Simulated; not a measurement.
# TaC/AlN/NbN: conductance against the thickness of the layer, part 2 of 7

How fast does the current through TaC/AlN/NbN fall with each added layer? The lower electrode is TaC rock salt(001), the upper one NbN rock salt(001); the barrier is AlN zinc blende(001) (Al and Al faces). In the first transport cell, after relaxation, the nearest pair of electrode and barrier is C–Al at 2.80 Å, at a slant, at the lower face and N–Al at 3.28 Å, at a slant, at the upper one. All share a net of side 3.168 Å, which strains the lower electrode by +0.0 %, the upper one by +1.4 % and the barrier by +1.8 %, against typed lattice constants near PBE's. The first steps treat the bulk electrodes alone.

PBE DFT, plane waves, PAW files (the session's first sound run).

So far. Step 2 (The strained electrode, electrode TaC rock salt(001)): Little changed from the start: no atom moved by 0.005 Å and no cell edge by 0.1 %.

## Step 4: Relaxation

System of this step: TaC/AlN/NbN. The cell holds 25 atoms: 4 C, 4 Ta, 5 Al, 8 N and 4 Nb. Its edges and angles: a = 3.168 Å, b = 3.168 Å, c = 42.904 Å, α = 90.0°, β = 90.0°, γ = 90.0°. Vacuum lies along c.

The starting distances are typed guesses, too rough for a quantity that is exponential in distance. A short slab in vacuum serves: only the barrier and the layers next to it are taken over, and later cells can add or drop layers in the barrier's middle. The dipole correction removes the field that unlike faces would set up across the vacuum.

Contents of input.yaml:

```yaml
crystal:
  lattice:
    - [3.168, 0.0, 0.0]
    - [0.0, 3.168, 0.0]
    - [0.0, 0.0, 42.9038946405]
  atoms:
    - { symbol: C, position: [0.5, 0.5, 0.1864632586] }
    - { symbol: Ta, position: [0.0, 0.0, 0.1864632586] }
    - { symbol: C, position: [0.0, 0.0, 0.2386711064] }
    - { symbol: Ta, position: [0.5, 0.5, 0.2386711064] }
    - { symbol: C, position: [0.5, 0.5, 0.2908789542] }
    - { symbol: Ta, position: [0.0, 0.0, 0.2908789542] }
    - { symbol: C, position: [0.0, 0.0, 0.343086802] }
    - { symbol: Ta, position: [0.5, 0.5, 0.343086802] }
    - { symbol: Al, position: [0.5, 0.0, 0.4013684282] }
    - { symbol: "N", position: [0.0, 0.0, 0.4266798832] }
    - { symbol: Al, position: [0.0, 0.5, 0.4519913383] }
    - { symbol: "N", position: [0.5, 0.5, 0.4773027933] }
    - { symbol: Al, position: [0.5, 0.0, 0.5026142484] }
    - { symbol: "N", position: [0.0, 0.0, 0.5279257035] }
    - { symbol: Al, position: [0.0, 0.5, 0.5532371585] }
    - { symbol: "N", position: [0.5, 0.5, 0.5785486136] }
    - { symbol: Al, position: [0.5, 0.0, 0.6038600686] }
    - { symbol: "N", position: [0.0, 0.0, 0.6604793078] }
    - { symbol: Nb, position: [0.5, 0.5, 0.6604793078] }
    - { symbol: "N", position: [0.5, 0.5, 0.7114984523] }
    - { symbol: Nb, position: [0.0, 0.0, 0.7114984523] }
    - { symbol: "N", position: [0.0, 0.0, 0.7625175969] }
    - { symbol: Nb, position: [0.5, 0.5, 0.7625175969] }
    - { symbol: "N", position: [0.5, 0.5, 0.8135367414] }
    - { symbol: Nb, position: [0.0, 0.0, 0.8135367414] }
kpoints:
  mp_grid: { grid: [8, 8, 1] }
scf:
  occupations: { method: fermi_dirac, width: 0.1 }
  max_iter: 150
hamiltonian:
  xc: pbe
efield:
  axis: 3
  dipole_correction: true
relax:
  f_tol: 0.04
  max_steps: 60
output:
  forces: true
```

Launch:

```console
dft run input.yaml --threads 4 --pin off --max-ram 12288MiB --backend cpu --events-out ev --progress --plain --runs-dir out
```

Numbers of over 12 decimals in the logs are rounded to 6 here.

Log:

```text
[...]
Crystal: 25 atoms, lattice volume = 430.593 Å³
Basis set: ecut = 420 eV, 8463 PW (Γ), exchange–correlation on 48×48×576 points (8 copies of the dense FFT grid, shifted against one another)
Bands: 113, of which v1, the nominal top of the filled ones, is band 88 counted from 1 (87 counted from 0)
Symmetry: 4 space group operations
[...]
k-points: 25 of 64
[...]
SCF iter   1: F=—  HF=-64719.428524 eV  |F-HF|=—  |Δ(HF+E_count)|=         —  Δρ=6.02e-3  dr2=3.46e0  ethr=1.77e-3  p=0.032 e·Å  D=1.36e-2 V/Å  ΔV_dip=-0.58 eV  dr2_dipole=1.84e-1  V_vac-E_F(+/−)=3.34/3.93 eV  ⟨swp⟩=8.5  Hψ=14227  notcnv=0  defer=11
efield: sawtooth ramp at fractional position 0.9500 (placed from the atoms, in the widest stretch of the axis that holds none; the zero of the levels goes with the place), width 0.1000; the density the first Hamiltonian is built on has a dipole p = 0.032 e·Å; the dipole correction subtracts the counter field D = 1.36e-2 V/Å, which shifts the + side's vacuum level by -0.58 eV against the − side's; the planar-averaged density in the ramp window peaks in size at 7.7e-5 e/Å³
[...]
SCF iter   2: F=—  HF=-64719.335888 eV  |F-HF|=—  |Δ(HF+E_count)|=   9.26e-2  Δρ=2.89e-3  dr2=1.16e-1  ethr=1.77e-3  p=0.012 e·Å  D=5.22e-3 V/Å  ΔV_dip=-0.22 eV  dr2_dipole=1.17e-5  V_vac-E_F(+/−)=3.12/3.34 eV  ⟨swp⟩=2.2  Hψ=3482  notcnv=0  defer=32
[...]
SCF iter   7: F=-64719.323262 eV  HF=-64719.323278 eV  |F-HF|=1.51e-5  |Δ(HF+E_count)|=   1.34e-6  Δρ=2.92e-5  dr2=2.22e-5  ethr=2.29e-8  p=0.019 e·Å  D=8.10e-3 V/Å  ΔV_dip=-0.35 eV  dr2_dipole=3.08e-8  V_vac-E_F(+/−)=3.05/3.40 eV  ⟨swp⟩=3.2  Hψ=10497  notcnv=0
WARN: efield: at this solve's end the planar-averaged density reaches 3.86e-5 e/Å³ inside the ramp window [0.9267, 0.0733] (bound 1e-5 e/Å³); the window's nearer edge stands 4.85 Å from this solve's nearest atom along the axis. Its work functions, free energy, forces, stress, dipole, levels and responses can be off, and this figure does not tell by how much. A short vacuum, a low `basis.ecutwfc` or `basis.ecutrho_ratio` and negative occupations (`scf.occupations.method`) can put density there. See the manual's quickstart, § The vacuum guard
SCF 1 converged in 7 iterations: F = -64719.323262 eV  dr2 = 2.22e-5
[...]
relax step   1: F+E_penalty+E_count = -64719.32326246 eV  Δ(F+E_penalty+E_count) = +0.000e0 eV  max|allowed force component| = 2.522e0 eV/Å  Δτ_max = 0.0000 Å  (7 SCF iters, dr2 threshold 4.00e-5 eV, accepted)
[...]
SCF iter   1: F=—  HF=-64720.273314 eV  |F-HF|=—  |Δ(HF+E_count)|=         —  Δρ=1.30e-2  dr2=6.24e0  ethr=3.10e-3  p=0.019 e·Å  D=8.10e-3 V/Å  ΔV_dip=-0.35 eV  dr2_dipole=3.56e-1  V_vac-E_F(+/−)=3.16/3.51 eV  ⟨swp⟩=5.7  Hψ=8300  notcnv=1  defer=26
efield: sawtooth ramp at fractional position 0.9500 (handed on by an earlier solve), width 0.1000; the density the first Hamiltonian is built on has a dipole p = 0.019 e·Å; the dipole correction subtracts the counter field D = 8.10e-3 V/Å, which shifts the + side's vacuum level by -0.35 eV against the − side's; the planar-averaged density in the ramp window peaks in size at 3.4e-5 e/Å³
[...]
SCF iter   2: F=—  HF=-64720.107782 eV  |F-HF|=—  |Δ(HF+E_count)|=   1.66e-1  Δρ=5.99e-3  dr2=4.55e-1  ethr=3.10e-3  p=0.024 e·Å  D=1.03e-2 V/Å  ΔV_dip=-0.44 eV  dr2_dipole=8.70e-2  V_vac-E_F(+/−)=3.29/3.74 eV  ⟨swp⟩=2.1  Hψ=4156  notcnv=0  defer=46
[...]
SCF iter   7: F=-64720.046400 eV  HF=-64720.046430 eV  |F-HF|=3.05e-5  |Δ(HF+E_count)|=   2.03e-7  Δρ=4.48e-5  dr2=2.01e-5  ethr=5.71e-8  p=0.039 e·Å  D=1.65e-2 V/Å  ΔV_dip=-0.71 eV  dr2_dipole=1.35e-5  V_vac-E_F(+/−)=3.14/3.85 eV  ⟨swp⟩=3.0  Hψ=10500  notcnv=0
SCF 2 converged in 7 iterations: F = -64720.046400 eV  dr2 = 2.01e-5
[...]
relax step   2: F+E_penalty+E_count = -64720.04640003 eV  Δ(F+E_penalty+E_count) = -7.231e-1 eV  max|allowed force component| = 1.605e0 eV/Å  Δτ_max = 0.1904 Å  (7 SCF iters, dr2 threshold 1.00e-4 eV, accepted)
[...]
SCF iter   7: F=-64720.235004 eV  HF=-64720.235039 eV  |F-HF|=3.47e-5  |Δ(HF+E_count)|=   2.39e-7  Δρ=4.05e-5  dr2=3.44e-5  ethr=5.71e-8  p=0.030 e·Å  D=1.25e-2 V/Å  ΔV_dip=-0.54 eV  dr2_dipole=4.11e-6  V_vac-E_F(+/−)=3.10/3.64 eV  ⟨swp⟩=3.0  Hψ=10405  notcnv=0
[...]
SCF 3 converged in 7 iterations: F = -64720.235004 eV  dr2 = 3.44e-5
[...]
relax step   3: F+E_penalty+E_count = -64720.23500407 eV  Δ(F+E_penalty+E_count) = -1.886e-1 eV  max|allowed force component| = 7.821e-1 eV/Å  Δτ_max = 0.1940 Å  (7 SCF iters, dr2 threshold 1.00e-4 eV, accepted)
[...]
relax step   4: F+E_penalty+E_count = -64720.27668175 eV  Δ(F+E_penalty+E_count) = -4.168e-2 eV  max|allowed force component| = 2.622e-1 eV/Å  Δτ_max = 0.0693 Å  (6 SCF iters, dr2 threshold 1.00e-4 eV, accepted)
[...]
relax step   5: F+E_penalty+E_count = -64720.29017214 eV  Δ(F+E_penalty+E_count) = -1.349e-2 eV  max|allowed force component| = 2.367e-1 eV/Å  Δτ_max = 0.0472 Å  (7 SCF iters, dr2 threshold 7.72e-6 eV, accepted)
[...]
relax step   6: F+E_penalty+E_count = -64720.29214065 eV  Δ(F+E_penalty+E_count) = -1.969e-3 eV  max|allowed force component| = 1.213e-1 eV/Å  Δτ_max = 0.0239 Å  (6 SCF iters, dr2 threshold 6.29e-6 eV, accepted)
[...]
relax step   7: F+E_penalty+E_count = -64720.29453267 eV  Δ(F+E_penalty+E_count) = -2.392e-3 eV  max|allowed force component| = 4.506e-2 eV/Å  Δτ_max = 0.0257 Å  (6 SCF iters, dr2 threshold 3.86e-6 eV, accepted)
SCF iter   1: F=—  HF=-64720.294746 eV  |F-HF|=—  |Δ(HF+E_count)|=         —  Δρ=7.12e-4  dr2=8.44e-3  ethr=5.60e-5  p=0.028 e·Å  D=1.19e-2 V/Å  ΔV_dip=-0.51 eV  dr2_dipole=3.75e-3  V_vac-E_F(+/−)=3.19/3.70 eV  ⟨swp⟩=2.5  Hψ=5257  notcnv=0  defer=46
[...]
SCF iter   7: F=-64720.294781 eV  HF=-64720.294781 eV  |F-HF|=2.05e-8  |Δ(HF+E_count)|=   4.28e-8  Δρ=2.19e-6  dr2=3.78e-8  ethr=5.71e-11  p=0.028 e·Å  D=1.19e-2 V/Å  ΔV_dip=-0.51 eV  dr2_dipole=4.40e-10  V_vac-E_F(+/−)=3.19/3.70 eV  ⟨swp⟩=5.1  Hψ=10505  notcnv=0
[...]
SCF 8 converged in 7 iterations: F = -64720.294781 eV  dr2 = 3.78e-8
relax step   8: F+E_penalty+E_count = -64720.29478123 eV  Δ(F+E_penalty+E_count) = -2.486e-4 eV  max|allowed force component| = 1.160e-2 eV/Å  Δτ_max = 0.0090 Å  (7 SCF iters, accepted)
SCF converged after 7 iterations
Free energy (F): -64720.294781 eV
[...]
Internal energy: -64720.005595 eV  (E = F + TS)
E sigma→0 (E₀):  -64720.150188 eV
Entropy (-TS):   -0.289186 eV (-11.567 meV/atom)
Fermi energy:    8.949678 eV
Dipole field:    D = 0.011885 V/Å  (p = 0.028282 e·Å, saw-weighted, corrected)
Work function:   Φ+ = 3.1906 eV   Φ− = 3.7007 eV
Levels:          The Fermi level and band energies are counted from a zero that moves with the ramp; work functions are not
Vacuum region:   at the solve's end the planar-averaged density reaches 1.46e-5 e/Å³ inside the ramp window [0.9267, 0.0733] (bound 1e-5 e/Å³)
[...]
--- Forces (eV/Å), atoms counted from 1 ---
  atom   1  C      0.00000000     0.00000000    -0.00059352
  atom   2  Ta     0.00000000     0.00000000    -0.00080042
  atom   3  C      0.00000000     0.00000000    -0.00181981
  atom   4  Ta     0.00000000     0.00000000    -0.00067651
  atom   5  C      0.00000000     0.00000000    -0.00051152
  atom   6  Ta     0.00000000     0.00000000     0.00128786
  atom   7  C      0.00000000     0.00000000     0.00027895
  atom   8  Ta     0.00000000     0.00000000    -0.00050274
  atom   9  Al     0.00000000     0.00000000    -0.00165139
  atom  10  N      0.00000000     0.00000000    -0.00067081
  atom  11  Al     0.00000000     0.00000000     0.00351060
  atom  12  N      0.00000000     0.00000000    -0.00380192
  atom  13  Al     0.00000000     0.00000000     0.00335204
  atom  14  N      0.00000000     0.00000000    -0.00171210
  atom  15  Al     0.00000000     0.00000000    -0.00106621
  atom  16  N      0.00000000     0.00000000     0.00622202
  atom  17  Al     0.00000000     0.00000000    -0.00453347
  atom  18  N      0.00000000     0.00000000     0.00300867
  atom  19  Nb     0.00000000     0.00000000    -0.01159434
  atom  20  N      0.00000000     0.00000000     0.00725953
  atom  21  Nb     0.00000000     0.00000000     0.00096513
  atom  22  N      0.00000000     0.00000000    -0.00242834
  atom  23  Nb     0.00000000     0.00000000     0.00236056
  atom  24  N      0.00000000     0.00000000     0.00138357
  atom  25  Nb     0.00000000     0.00000000     0.00280369
  max |Σ_I F_I| component: 6.95e-5 eV/Å
--- Relaxed structure (8 steps of the walk, 8 accepted, 0 SCFs on fresh bases) ---
  F+E_penalty+E_count = -64720.29478123 eV   max|allowed force component| = 1.160e-2 eV/Å
  atoms:
    - { symbol: C, position: [0.5, 0.5, 0.183896] }
    - { symbol: Ta, position: [0.0, 0.0, 0.188343] }
    - { symbol: C, position: [0.0, 0.0, 0.236709] }
    - { symbol: Ta, position: [0.5, 0.5, 0.238628] }
    - { symbol: C, position: [0.5, 0.5, 0.290062] }
    - { symbol: Ta, position: [0.0, 0.0, 0.289084] }
    - { symbol: C, position: [0.0, 0.0, 0.343196] }
    - { symbol: Ta, position: [0.5, 0.5, 0.340323] }
    - { symbol: Al, position: [0.5, 0.0, 0.396955] }
    - { symbol: N, position: [0.0, 0.0, 0.422370] }
    - { symbol: Al, position: [0.0, 0.5, 0.447172] }
    - { symbol: N, position: [0.5, 0.5, 0.472550] }
    - { symbol: Al, position: [0.5, 0.0, 0.497534] }
    - { symbol: N, position: [0.0, 0.0, 0.522858] }
    - { symbol: Al, position: [0.0, 0.5, 0.547836] }
    - { symbol: N, position: [0.5, 0.5, 0.573156] }
    - { symbol: Al, position: [0.5, 0.0, 0.599175] }
    - { symbol: N, position: [0.0, 0.0, 0.666054] }
    - { symbol: Nb, position: [0.5, 0.5, 0.666293] }
    - { symbol: N, position: [0.5, 0.5, 0.718106] }
    - { symbol: Nb, position: [0.0, 0.0, 0.715320] }
    - { symbol: N, position: [0.0, 0.0, 0.768817] }
    - { symbol: Nb, position: [0.5, 0.5, 0.771160] }
    - { symbol: N, position: [0.5, 0.5, 0.824780] }
    - { symbol: Nb, position: [0.0, 0.0, 0.817417] }
```

Elapsed: 4.2 min, on 4 threads of Arm Neoverse V1, shared host; peak memory 1.9 GiB; 16 min of CPU time.

This run has no spin polarisation although its electron count is odd.

Relaxation path:

| step | energy less that of the first step (eV) | largest force component (eV/Å) |
| --- | --- | --- |
| 1 | 0.0000 | 2.5224 |
| 2 | -0.7231 | 1.6048 |
| 3 | -0.9117 | 0.7821 |
| 4 | -0.9534 | 0.2622 |
| 5 | -0.9669 | 0.2367 |
| 6 | -0.9689 | 0.1213 |
| 7 | -0.9713 | 0.0451 |
| 8 | -0.9715 | 0.0116 |

Forces are held to the 4 operations that the run works with; a distortion that breaks them can't arise in this run.

The atoms that moved most (Å):

| atom | dx | dy | dz | length |
| --- | --- | --- | --- | --- |
| N24 | 0.000 | 0.000 | 0.482 | 0.482 |
| Nb23 | 0.000 | 0.000 | 0.371 | 0.371 |
| N20 | 0.000 | 0.000 | 0.283 | 0.283 |
| N22 | 0.000 | 0.000 | 0.270 | 0.270 |
| Nb19 | 0.000 | 0.000 | 0.249 | 0.249 |
| N18 | 0.000 | 0.000 | 0.239 | 0.239 |
| Al15 | 0.000 | 0.000 | -0.232 | 0.232 |
| N16 | 0.000 | 0.000 | -0.231 | 0.231 |

The relaxed structure:

```cif
data_structure
_symmetry_space_group_name_H-M 'P 1'
_symmetry_Int_Tables_number 1
_cell_length_a 3.1680
_cell_length_b 3.1680
_cell_length_c 42.9039
_cell_angle_alpha 90.000
_cell_angle_beta 90.000
_cell_angle_gamma 90.000
_cell_volume 430.59
loop_
_atom_site_label
_atom_site_type_symbol
_atom_site_fract_x
_atom_site_fract_y
_atom_site_fract_z
_atom_site_occupancy
C1 C 0.50000 0.50000 0.18390 1
Ta2 Ta 0.00000 0.00000 0.18834 1
C3 C 0.00000 0.00000 0.23671 1
Ta4 Ta 0.50000 0.50000 0.23863 1
C5 C 0.50000 0.50000 0.29006 1
Ta6 Ta 0.00000 0.00000 0.28908 1
C7 C 0.00000 0.00000 0.34320 1
Ta8 Ta 0.50000 0.50000 0.34032 1
Al9 Al 0.50000 0.00000 0.39695 1
N10 N 0.00000 0.00000 0.42237 1
Al11 Al 0.00000 0.50000 0.44717 1
N12 N 0.50000 0.50000 0.47255 1
Al13 Al 0.50000 0.00000 0.49753 1
N14 N 0.00000 0.00000 0.52286 1
Al15 Al 0.00000 0.50000 0.54784 1
N16 N 0.50000 0.50000 0.57316 1
Al17 Al 0.50000 0.00000 0.59917 1
N18 N 0.00000 0.00000 0.66605 1
Nb19 Nb 0.50000 0.50000 0.66629 1
N20 N 0.50000 0.50000 0.71811 1
Nb21 Nb 0.00000 0.00000 0.71532 1
N22 N 0.00000 0.00000 0.76882 1
Nb23 Nb 0.50000 0.50000 0.77116 1
N24 N 0.50000 0.50000 0.82478 1
Nb25 Nb 0.00000 0.00000 0.81742 1
```

This step gave:

```
free energy  : -64720.2948 eV
Fermi energy : 8.950 eV
```

The largest force component on a free atom ends at 0.012 eV/Å. At one or more of this run's solves the program warned of density in the dipole ramp over its bound, where dipole, forces and levels can be off.

[end of part 2 of 7]

[Logs are printed without paths, hosts, clocks, repeated set-up lines and the standing remarks that a program may print on its own settings, such as how far it seeks lower states.]

[Hosts, paths, dates, database ids (printed as entryN), source tags and the programs' standing remarks are cut or masked in the printed files.]
